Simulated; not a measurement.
# 1T-MnI2 monolayer in a perpendicular field, part 3 of 3

What dipole does a perpendicular field induce in the 1T-MnI2 monolayer, and does the gap follow? A positive field points along +c.

Plane-wave DFT, PBE-D3(BJ), built-in PAW.

So far, gap along the path (eV): step 3 (single point, field 0) 1.01; step 4 (field 0.1 V/Å) 1.01.

**5. Single point, field -0.1 V/Å**

The input, input.yaml:

```yaml
crystal:
  lattice:
    - [4.0773735014, 0.0, 0.0]
    - [-2.0386867507, 3.5311090329, 0.0]
    - [0.0, 0.0, 21.331778952]
  atoms:
    - { symbol: I, position: [0.6666666667, 0.3333333333, 0.4219057407], spin: 0.11 }
    - { symbol: Mn, position: [0.0, 0.0, 0.5], spin: 4.44 }
    - { symbol: I, position: [0.3333333333, 0.6666666667, 0.5780942593], spin: 0.11 }
magnetization:
  spin_polarized: true
kpoints:
  mp_grid: { grid: [12, 12, 1] }
  band_path:
    path: [[0, 0, 0], [0.5, 0, 0], [0.33333333, 0.33333333, 0], [0, 0, 0]]
    npoints: 16
hamiltonian:
  xc: pbe
  dispersion: d3bj
scf:
  occupations: { method: fermi_dirac, width: 0.02585 }
  convergence: { dr2_threshold: 1.0e-10 }
efield:
  axis: 3
  dipole_correction: true
  ramp_position: 0.9297
  ramp_width: 0.1406
  amplitude: -0.1
output:
  write_potential: true
  write_density: true
  volumetric_format: npy
```

Command:

```bash
$ dft run input.yaml --threads 2 --pin off --max-ram 3072MiB --backend cpu --events-out ev --progress --plain --runs-dir out
```

Numbers of over 12 decimals in the logs are rounded to 6 here.

Output:

```text
[...]
Crystal: 3 atoms, lattice volume = 307.127 Å³
Basis set: ecut = 420 eV, 5975 PW (Γ)
Bands: 33, of which v1, the nominal top of the filled ones, is band 25 counted from 1 (24 counted from 0)
Symmetry: 6 space group operations
k-points: 19 of 144 (time reversal used)
[...]
Starting moments: Σ|m| = 4.66 μB on 3 of 3 sites
[...]
k-point 1 ↑: bands = [... 21 lower, -3.7292, -3.1009, -2.5595, -2.3847, -1.5852, -1.3680, 2.0905, 3.0558, ... 4 higher]
  k-point 2 ↑: bands = [... 21 lower, -3.8391, -3.0088, -2.9491, -2.5465, -2.0446, -1.4449, 2.5235, 3.2418, ... 4 higher]
  k-point 18 ↓: bands = [... 21 lower, -3.4567, 0.2313, 0.4039, 0.4054, 0.8760, 0.8809, 3.1894, 4.6925, ... 4 higher]
[key lines of the parts left out:]
SCF converged after 15 iterations
Magnetization: 5.0000 μB (27.0000 up, 22.0000 down)
Free energy (F): -18926.737689 eV
Fermi energy:    -0.830966 eV
Dipole field:    D = -0.025364 V/Å  (p = -0.043050 e·Å, saw-weighted, corrected)
```

It took 91 s on 2 threads of Intel Xeon at 2.50GHz (Skylake/Cascade Lake), shared host; peak memory 0.82 GiB.

The dipole is -0.0430 e·Å, and the gap 1.013 eV.

**6. Response, atoms held**

This step: plane-wave DFT, PBE-D3(BJ), built-in PAW; response to a field along the normal, atoms held.

The dipoles give the slope, and the difference of two potentials shows where the field is screened.

Numbers from this step:

```
equivalent conductor thickness p/(ε₀AE) : 5.411 Å
distance between the outer atoms        : 3.332 Å
```

The dipole of the cell by applied field:

```
applied field (V/Å)  dipole of the cell (e·Å)
            -0.1000                   -0.0430
             0.0000                   -7.4e-6
             0.1000                    0.0430
```

The total moment stays at 5 μB for applied field from -0.1 to 0.1 V/Å.

Local field over the applied field, running mean. From the potentials at -0.1 and 0.1 V/Å; running mean over 2.5 Å. Local field over applied field against z:

```
z (Å)  local field over applied field
  4.5                           0.998
  5.0                           0.995
  5.5                           0.985
  6.0                           0.957
  6.5                           0.892
  7.0                           0.772
  7.5                           0.611
  8.0                           0.435
  8.5                           0.273
  9.0                           0.161
  9.5                           0.121
 10.0                           0.120
 10.5                           0.122
 11.0                           0.122
 11.5                           0.119
 12.0                           0.127
 12.5                           0.191
 13.0                           0.324
 13.5                           0.495
 14.0                           0.668
 14.5                           0.818
 15.0                           0.920
 15.5                           0.969
 16.0                           0.989
 16.5                           0.996
 17.0                           0.999
```

Electrons, planar mean, per unit field. The induced electron density by z:

```
z (Å)  induced electron density (e/Å³ per V/Å)
 4.15                                   2.9e-6
 4.44                                   5.9e-6
 4.89                                   1.7e-5
 5.18                                   3.4e-5
 5.63                                   9.1e-5
 5.93                                   1.7e-4
 6.22                                   3.2e-4
 6.67                                   7.6e-4
 6.96                                  0.00130
 7.26                                  0.00208
 7.70                                  0.00330
 8.00                                  0.00331
 8.44                                  0.00154
 8.74                                  0.00131
 9.04                                   6.7e-4
 9.48                                  -1.0e-4
 9.78                                  -7.4e-4
10.07                                 -0.00129
10.52                                  -3.9e-4
10.81                                   3.9e-4
11.26                                  0.00129
11.55                                   7.4e-4
11.85                                   1.0e-4
12.30                                  -6.7e-4
12.59                                 -0.00131
12.89                                 -0.00154
13.33                                 -0.00331
13.63                                 -0.00330
14.07                                 -0.00208
14.37                                 -0.00130
14.67                                  -7.6e-4
15.11                                  -3.2e-4
15.41                                  -1.7e-4
15.70                                  -9.1e-5
16.15                                  -3.4e-5
16.44                                  -1.7e-5
16.89                                  -5.9e-6
17.18                                  -2.9e-6
```

By hand: between -0.1 and 0.1 V/Å the dipole changes by 0.08610 e·Å, a slope of 0.4305 e·Å²/V. A perfect conductor of thickness t has p = ε₀AEt, so t = 180.95 × 0.4305 / 14.398 = 5.41 Å (e/ε₀ = 180.95 V·Å, A in Å²).

The induced dipole is that of a conductor 5.41 Å thick.

**7. Outcome**

```
gap without field                          : 1.01 eV
ionisation energy, upper face              : 5.31 eV
electron affinity, upper face              : 4.29 eV
equivalent conductor thickness, atoms held : 5.41 Å
```

In words: The induced dipole equals that of a perfect conductor 5.41 Å thick, while the outer atoms lie 3.33 Å apart; an out-of-plane ε follows only once a thickness t is chosen, by 1 − 1/ε = 5.41 Å / t. The gap stays within 0.01 eV of 1.01 eV over the fields run, up to 0.1 V/Å in size. Semilocal functionals give gaps that are too small, and excitons are not included. The magnetic order is the one reached from the typed start; other orders were not compared. Spin-orbit coupling is left out, which matters for the bands of elements this heavy.

[Logs are printed without paths, hosts, clocks, repeated set-up lines and the standing remarks that a program may print on its own settings, such as how far it seeks lower states.]

[Hosts, paths, dates, database ids (printed as entryN), source tags and the programs' standing remarks are cut or masked in the printed files.]

[Maps of the electrostatic potential energy from the program leave out the sawtooth potential of an applied field or a dipole correction, so their vacuum need not be flat; planar profiles and work functions include it.]
